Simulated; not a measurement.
# A breaking trace: 3-atom Pt bridge, between Pt (111) faces with pyramids

Aim: conductance and force as the electrodes are drawn apart.

Main program and level: unnamed code; DFT PBE, plane waves, PAW; relaxation of a junction, electrodes held but for their tips, in the first sound run; inputs show where later runs differ.

## Step 1: Starting point

The cell holds 65 atoms: 65 Pt. Cell: a = 8.422 Å, b = 8.422 Å, c = 30.414 Å, α = 90.0°, β = 90.0°, γ = 60.0°. Electrodes: Pt (111) 3x3 face with a four-atom pyramid; the apex atoms were set 10.106 Å apart. Regions: lower lead, 31 atoms (31 Pt); bridge, 3 atoms (3 Pt); upper lead, 31 atoms (31 Pt). The structure is stacked along c, and the current runs across the ab planes.

## Step 2: Relaxation of the scattering region, displacement 0 Å

The bridge and the electrodes' tips relax, while 54 atoms stay at the lead's spacing, so that the ends still repeat as a lead.

Contents of input.yaml:

```yaml
crystal:
  lattice:
    - [8.4216417639, 0.0, 0.0]
    - [4.210820882, 7.2933557091, 0.0]
    - [0.0, 0.0, 30.4138039552]
  atoms:
    - { symbol: Pt, position: [0.722222222, 0.722222222, 0.0] }
    - { symbol: Pt, position: [0.722222222, 0.055555556, 0.0] }
    - { symbol: Pt, position: [0.722222222, 0.388888889, 0.0] }
    - { symbol: Pt, position: [0.055555556, 0.722222222, 0.0] }
    - { symbol: Pt, position: [0.055555556, 0.055555556, 0.0] }
    - { symbol: Pt, position: [0.055555556, 0.388888889, 0.0] }
    - { symbol: Pt, position: [0.388888889, 0.722222222, 0.0] }
    - { symbol: Pt, position: [0.388888889, 0.055555556, 0.0] }
    - { symbol: Pt, position: [0.388888889, 0.388888889, 0.0] }
    - { symbol: Pt, position: [0.833333333, 0.833333333, 0.075363166] }
    - { symbol: Pt, position: [0.833333333, 0.166666667, 0.075363166] }
    - { symbol: Pt, position: [0.833333333, 0.5, 0.075363166] }
    - { symbol: Pt, position: [0.166666667, 0.833333333, 0.075363166] }
    - { symbol: Pt, position: [0.166666667, 0.166666667, 0.075363166] }
    - { symbol: Pt, position: [0.166666667, 0.5, 0.075363166] }
    - { symbol: Pt, position: [0.5, 0.833333333, 0.075363166] }
    - { symbol: Pt, position: [0.5, 0.166666667, 0.075363166] }
    - { symbol: Pt, position: [0.5, 0.5, 0.075363166] }
    - { symbol: Pt, position: [0.944444444, 0.944444444, 0.150726333] }
    - { symbol: Pt, position: [0.944444444, 0.277777778, 0.150726333] }
    - { symbol: Pt, position: [0.944444444, 0.611111111, 0.150726333] }
    - { symbol: Pt, position: [0.277777778, 0.944444444, 0.150726333] }
    - { symbol: Pt, position: [0.277777778, 0.277777778, 0.150726333] }
    - { symbol: Pt, position: [0.277777778, 0.611111111, 0.150726333] }
    - { symbol: Pt, position: [0.611111111, 0.944444444, 0.150726333] }
    - { symbol: Pt, position: [0.611111111, 0.277777778, 0.150726333] }
    - { symbol: Pt, position: [0.611111111, 0.611111111, 0.150726333] }
    - { symbol: Pt, position: [0.388888889, 0.388888889, 0.226089499] }
    - { symbol: Pt, position: [0.722222222, 0.388888889, 0.226089499] }
    - { symbol: Pt, position: [0.388888889, 0.722222222, 0.226089499] }
    - { symbol: Pt, position: [0.5, 0.5, 0.296177244] }
    - { symbol: Pt, position: [0.511874169, 0.5, 0.37924783] }
    - { symbol: Pt, position: [0.488125831, 0.5, 0.462318417] }
    - { symbol: Pt, position: [0.511874169, 0.5, 0.545389003] }
    - { symbol: Pt, position: [0.5, 0.5, 0.62845959] }
    - { symbol: Pt, position: [0.611111111, 0.611111111, 0.698547334] }
    - { symbol: Pt, position: [0.277777778, 0.611111111, 0.698547334] }
    - { symbol: Pt, position: [0.611111111, 0.277777778, 0.698547334] }
    - { symbol: Pt, position: [0.388888889, 0.388888889, 0.773910501] }
    - { symbol: Pt, position: [0.388888889, 0.722222222, 0.773910501] }
    - { symbol: Pt, position: [0.388888889, 0.055555556, 0.773910501] }
    - { symbol: Pt, position: [0.722222222, 0.388888889, 0.773910501] }
    - { symbol: Pt, position: [0.722222222, 0.722222222, 0.773910501] }
    - { symbol: Pt, position: [0.722222222, 0.055555556, 0.773910501] }
    - { symbol: Pt, position: [0.055555556, 0.388888889, 0.773910501] }
    - { symbol: Pt, position: [0.055555556, 0.722222222, 0.773910501] }
    - { symbol: Pt, position: [0.055555556, 0.055555556, 0.773910501] }
    - { symbol: Pt, position: [0.5, 0.5, 0.849273667] }
    - { symbol: Pt, position: [0.5, 0.833333333, 0.849273667] }
    - { symbol: Pt, position: [0.5, 0.166666667, 0.849273667] }
    - { symbol: Pt, position: [0.833333333, 0.5, 0.849273667] }
    - { symbol: Pt, position: [0.833333333, 0.833333333, 0.849273667] }
    - { symbol: Pt, position: [0.833333333, 0.166666667, 0.849273667] }
    - { symbol: Pt, position: [0.166666667, 0.5, 0.849273667] }
    - { symbol: Pt, position: [0.166666667, 0.833333333, 0.849273667] }
    - { symbol: Pt, position: [0.166666667, 0.166666667, 0.849273667] }
    - { symbol: Pt, position: [0.611111111, 0.611111111, 0.924636834] }
    - { symbol: Pt, position: [0.611111111, 0.944444444, 0.924636834] }
    - { symbol: Pt, position: [0.611111111, 0.277777778, 0.924636834] }
    - { symbol: Pt, position: [0.944444444, 0.611111111, 0.924636834] }
    - { symbol: Pt, position: [0.944444444, 0.944444444, 0.924636834] }
    - { symbol: Pt, position: [0.944444444, 0.277777778, 0.924636834] }
    - { symbol: Pt, position: [0.277777778, 0.611111111, 0.924636834] }
    - { symbol: Pt, position: [0.277777778, 0.944444444, 0.924636834] }
    - { symbol: Pt, position: [0.277777778, 0.277777778, 0.924636834] }
kpoints:
  mp_grid: { grid: [2, 2, 1] }
scf:
  occupations: { method: fermi_dirac, width: 0.1 }
hamiltonian:
  xc: pbe
relax:
  constraints:
    - { sites: [0, 1, 2, 3, 4, 5, 6, 7, 8, 9, 10, 11, 12, 13, 14, 15, 16, 17, 18, 19, 20, 21, 22, 23, 24, 25, 26, 38, 39, 40, 41, 42, 43, 44, 45, 46, 47, 48, 49, 50, 51, 52, 53, 54, 55, 56, 57, 58, 59, 60, 61, 62, 63, 64] }
  f_tol: 0.05
  max_steps: 45
```

Launch:

```bash
> dft run input.yaml --threads 16 --pin off --max-ram 61440MiB --backend cuda --events-out ev --progress --plain --runs-dir out --max-vram 78GiB
```

Numbers of over 12 decimals in the logs are rounded to 6 here.

Output:

```text
Engine: dft, aarch64-unknown-linux-gnu
Pseudopotentials: kind: paw
Pseudopotential: Pt, paw, valence charge 18, recommended cutoff 420 eV (normal), Pt.paw
Functional definition: PBE
  parameter kappa = 0.804
  parameter beta = 0.066725
  exchange = pbe_x(kappa = kappa, mu = beta*pi^2/3)
  correlation = pbe_c(beta = beta)
[...]
Crystal: 65 atoms, lattice volume = 1868.078 Å³
Basis set: ecut = 420 eV, 36503 PW (Γ), exchange–correlation on 120×120×432 points (8 copies of the dense FFT grid, shifted against one another)
Bands: 702, of which v1, the nominal top of the filled ones, is band 585 counted from 1 (584 counted from 0)
Symmetry: 2 space group operations
Space group: C2 (ITA 5), of the structure as read, at distance tolerance 1.2e-4 Å
k-points: 3 of 4
Non-local potential: Pt, projectors of the file, l = 0: 3, l = 1: 2, l = 2: 2, l = 3: 1
PAW form: soft (Blöchl's): semilocal exchange-correlation on the pseudo side does not see the compensation charge
PAW one-centre angular grid: Pt, 590 points (default); XC on 64 Gauss nodes
Initial density: superposition of atomic densities (neutral atoms: chi_scale 0, normalization atom), corrected by the library's trained network
Initial wavefunctions: pseudopotential atomic-orbital guess
[...]
Functional: x = pbe(κ = 0.804, μ = 0.219515), c = pbe(β = 0.066725)
SCF iter   1: F=—  HF=-813975.702900 eV  |F-HF|=—  |Δ(HF+E_count)|=         —  Δρ=2.58e-2  dr2=3.23e2  ethr=1.77e-3  ⟨swp⟩=7.7  Hψ=8200  notcnv=0  defer=160
preconditioner: auto → LDOS  [metal: Δε(μ)=0.016 eV  Ē_g=7.087 eV  σ=0.100 eV  W_gap=0.04  n_scr=510 (ndim 8)  ℏωp=21.9 eV  f_vac=0.391  D(μ)=95.91/eV (n_scr^D=862)  β→1.0]
SCF iter   2: F=—  HF=-813974.937504 eV  |F-HF|=—  |Δ(HF+E_count)|=   7.65e-1  Δρ=4.01e-2  dr2=3.74e2  ethr=1.77e-3  ⟨swp⟩=2.0  Hψ=2506  notcnv=0  defer=184
[...]
SCF iter  11: F=-813973.331522 eV  HF=-813973.331549 eV  |F-HF|=2.72e-5  |Δ(HF+E_count)|=   9.12e-6  Δρ=2.74e-5  dr2=3.26e-5  ethr=5.34e-9  ⟨swp⟩=3.0  Hψ=6999  notcnv=0
SCF 1 converged in 11 iterations: F = -813973.331522 eV  dr2 = 3.26e-5
  greatest PAW one-centre occupation: 1.000 electrons in one spin orbital (limit 2), on the Pt atom at site 61 (counted from 0), in its partial waves of l = 0
relax step   1: F+E_penalty+E_count = -813973.33152167 eV  Δ(F+E_penalty+E_count) = +0.000e0 eV  max|allowed force component| = 9.255e-1 eV/Å  Δτ_max = 0.0000 Å  (11 SCF iters, dr2 threshold 6.25e-5 eV, accepted)
[...]
SCF iter   1: F=—  HF=-813974.453459 eV  |F-HF|=—  |Δ(HF+E_count)|=         —  Δρ=2.57e-2  dr2=7.90e1  ethr=3.10e-3  ⟨swp⟩=5.0  Hψ=4325  notcnv=0  defer=190
preconditioner: auto → LDOS  [metal: Δε(μ)=0.007 eV  Ē_g=7.213 eV  σ=0.100 eV  W_gap=0.02  n_scr=510 (ndim 8)  ℏωp=21.9 eV  f_vac=0.397  D(μ)=109.18/eV (n_scr^D=1116)  β→1.0]
SCF iter   2: F=—  HF=-813973.460352 eV  |F-HF|=—  |Δ(HF+E_count)|=   9.93e-1  Δρ=8.83e-3  dr2=1.46e0  ethr=3.10e-3  ⟨swp⟩=2.0  Hψ=2436  notcnv=0  defer=191
[...]
SCF iter   9: F=-813973.386607 eV  HF=-813973.386636 eV  |F-HF|=2.95e-5  |Δ(HF+E_count)|=   5.45e-6  Δρ=2.63e-5  dr2=3.31e-5  ethr=4.58e-9  ⟨swp⟩=3.0  Hψ=7017  notcnv=0
SCF 2 converged in 9 iterations: F = -813973.386607 eV  dr2 = 3.31e-5
  greatest PAW one-centre occupation: 1.000 electrons in one spin orbital (limit 2), on the Pt atom at site 41 (counted from 0), in its partial waves of l = 0
relax step   2: F+E_penalty+E_count = -813973.38660663 eV  Δ(F+E_penalty+E_count) = -5.508e-2 eV  max|allowed force component| = 1.528e0 eV/Å  Δτ_max = 0.1972 Å  (9 SCF iters, dr2 threshold 5.35e-5 eV, accepted)
[...]
iter 1 solved again at ethr=5.27e-4 eV; its pass at ethr=3.10e-3 eV (dr2=6.16e0 eV) is discarded
[...]
SCF iter   7: F=-813973.735457 eV  HF=-813973.735496 eV  |F-HF|=3.88e-5  |Δ(HF+E_count)|=   8.10e-6  Δρ=3.93e-5  dr2=5.56e-5  ethr=8.55e-9  ⟨swp⟩=3.0  Hψ=7177  notcnv=0
SCF 3 converged in 7 iterations: F = -813973.735457 eV  dr2 = 5.56e-5
relax step   3: F+E_penalty+E_count = -813973.73545690 eV  Δ(F+E_penalty+E_count) = -3.489e-1 eV  max|allowed force component| = 2.285e-1 eV/Å  Δτ_max = 0.0729 Å  (7 SCF iters, dr2 threshold 1.00e-4 eV, accepted)
[...]
relax step   4: F+E_penalty+E_count = -813973.74420507 eV  Δ(F+E_penalty+E_count) = -8.748e-3 eV  max|allowed force component| = 9.868e-2 eV/Å  Δτ_max = 0.0996 Å  (8 SCF iters, dr2 threshold 3.26e-6 eV, accepted)
[...]
relax step   5: F+E_penalty+E_count = -813973.74590963 eV  Δ(F+E_penalty+E_count) = -1.705e-3 eV  max|allowed force component| = 5.500e-2 eV/Å  Δτ_max = 0.0373 Å  (9 SCF iters, accepted)
[...]
SCF 6 converged in 8 iterations: F = -813973.747708 eV  dr2 = 6.39e-8
relax step   6: F+E_penalty+E_count = -813973.74770828 eV  Δ(F+E_penalty+E_count) = -1.799e-3 eV  max|allowed force component| = 1.344e-2 eV/Å  Δτ_max = 0.0281 Å  (8 SCF iters, accepted)
SCF converged after 8 iterations
[...]
- { symbol: Pt, position: [0.055556, 0.388889, -1.9999999231532167e-10] }
    - { symbol: Pt, position: [0.388889, 0.722222222, -1.9999999231532167e-10] }
    - { symbol: Pt, position: [0.388889, 0.055556, -1.9999999231532167e-10] }
    - { symbol: Pt, position: [0.388889, 0.388889, -1.9999999231532167e-10] }
    - { symbol: Pt, position: [0.8333333335, 0.833333, 0.075363] }
    - { symbol: Pt, position: [0.833333333, 0.166666667, 0.075363] }
    - { symbol: Pt, position: [0.833333333, 0.5, 0.075363] }
    - { symbol: Pt, position: [0.166667, 0.833333, 0.075363] }
    - { symbol: Pt, position: [0.166667, 0.166666667, 0.075363] }
    - { symbol: Pt, position: [0.166667, 0.500000, 0.075363] }
    - { symbol: Pt, position: [0.500000, 0.833333, 0.075363] }
    - { symbol: Pt, position: [0.5, 0.166667, 0.075363] }
    - { symbol: Pt, position: [0.5, 0.5, 0.075363] }
    - { symbol: Pt, position: [0.944444, 0.944444, 0.1507263328] }
    - { symbol: Pt, position: [0.944444444, 0.277778, 0.1507263328] }
    - { symbol: Pt, position: [0.944444, 0.611111, 0.1507263328] }
    - { symbol: Pt, position: [0.277778, 0.944444, 0.1507263328] }
    - { symbol: Pt, position: [0.277778, 0.277777778, 0.1507263328] }
    - { symbol: Pt, position: [0.277778, 0.611111, 0.1507263328] }
    - { symbol: Pt, position: [0.611111, 0.944444, 0.1507263328] }
    - { symbol: Pt, position: [0.611111111, 0.277777778, 0.1507263328] }
    - { symbol: Pt, position: [0.611111, 0.611111, 0.1507263328] }
    - { symbol: Pt, position: [0.393461, 0.393137, 0.222900] }
    - { symbol: Pt, position: [0.712947, 0.393563, 0.223176] }
    - { symbol: Pt, position: [0.393779, 0.712883, 0.223022] }
    - { symbol: Pt, position: [0.500523, 0.499991, 0.295349] }
    - { symbol: Pt, position: [0.525309, 0.499303, 0.379966] }
    - { symbol: Pt, position: [0.480712, 0.500000, 0.4623184168] }
    - { symbol: Pt, position: [0.524612, 0.500697, 0.544671] }
    - { symbol: Pt, position: [0.500514, 0.500009, 0.629288] }
    - { symbol: Pt, position: [0.606511, 0.606437, 0.701461] }
    - { symbol: Pt, position: [0.286598, 0.606863, 0.701737] }
    - { symbol: Pt, position: [0.606662, 0.287117, 0.701615] }
    - { symbol: Pt, position: [0.388889, 0.388889, 0.773911] }
    - { symbol: Pt, position: [0.388889, 0.722222222, 0.773911] }
    - { symbol: Pt, position: [0.388889, 0.055556, 0.773911] }
    - { symbol: Pt, position: [0.722222222, 0.388889, 0.773911] }
    - { symbol: Pt, position: [0.722222, 0.722222, 0.773911] }
    - { symbol: Pt, position: [0.722222222, 0.055556, 0.773911] }
    - { symbol: Pt, position: [0.055556, 0.388889, 0.773911] }
[...]
- { symbol: Pt, position: [0.166667, 0.500000, 0.849274] }
    - { symbol: Pt, position: [0.166667, 0.833333, 0.849274] }
    - { symbol: Pt, position: [0.166667, 0.166666667, 0.849274] }
    - { symbol: Pt, position: [0.611111, 0.611111, 0.924637] }
    - { symbol: Pt, position: [0.611111, 0.944444, 0.924637] }
    - { symbol: Pt, position: [0.611111111, 0.277777778, 0.924637] }
    - { symbol: Pt, position: [0.944444, 0.611111, 0.924637] }
    - { symbol: Pt, position: [0.944444, 0.944444, 0.924637] }
    - { symbol: Pt, position: [0.944444444, 0.277778, 0.924637] }
    - { symbol: Pt, position: [0.277778, 0.611111, 0.924637] }
    - { symbol: Pt, position: [0.277778, 0.944444, 0.924637] }
    - { symbol: Pt, position: [0.277778, 0.277777778, 0.924637] }
```

Run time: 6.7 s. Hardware: 1 × NVIDIA GB200 with 16 threads of Arm Neoverse V2, shared host; peak memory 1.7 GiB.

The steps of the relaxation:

```
step  energy less that of the first step (eV)  largest force component (eV/Å)
   1                                   0.0000                          0.9255
   2                                  -0.0551                          1.5276
   3                                  -0.4039                          0.2285
   4                                  -0.4127                          0.0987
   5                                  -0.4144                          0.0550
   6                                  -0.4162                          0.0134
```

Forces are held to the 2 operations that the run works with; a distortion that breaks them can't arise in this run.

The atoms that moved most (Å):

```
atom      dx      dy      dz  length
Pt37   0.056  -0.031   0.097   0.116
Pt28   0.056   0.031  -0.097   0.116
Pt38   0.002   0.068   0.093   0.116
Pt30   0.002  -0.068  -0.093   0.116
Pt32   0.110  -0.005   0.022   0.112
Pt34   0.110   0.005  -0.022   0.112
Pt36  -0.058  -0.034   0.089   0.111
Pt29  -0.058   0.034  -0.089   0.111
```

This step gave:

```yaml
energy_at_zero_smearing: -813971.8957 eV
```

The largest force component on a free atom ends at 0.013 eV/Å, under the limit of 0.05. The apex atoms end 10.16 Å apart, and their nearest bridge atoms lie at 2.58 Å (Pt–Pt) and 2.58 Å (Pt–Pt).

(Part 1 of 7 ends here.)

[Logs are printed without paths, hosts, clocks, repeated set-up lines and the standing remarks that a program may print on its own settings, such as how far it seeks lower states.]

[Hosts, paths, dates, database ids (printed as entryN), source tags and the programs' standing remarks are cut or masked in the printed files.]
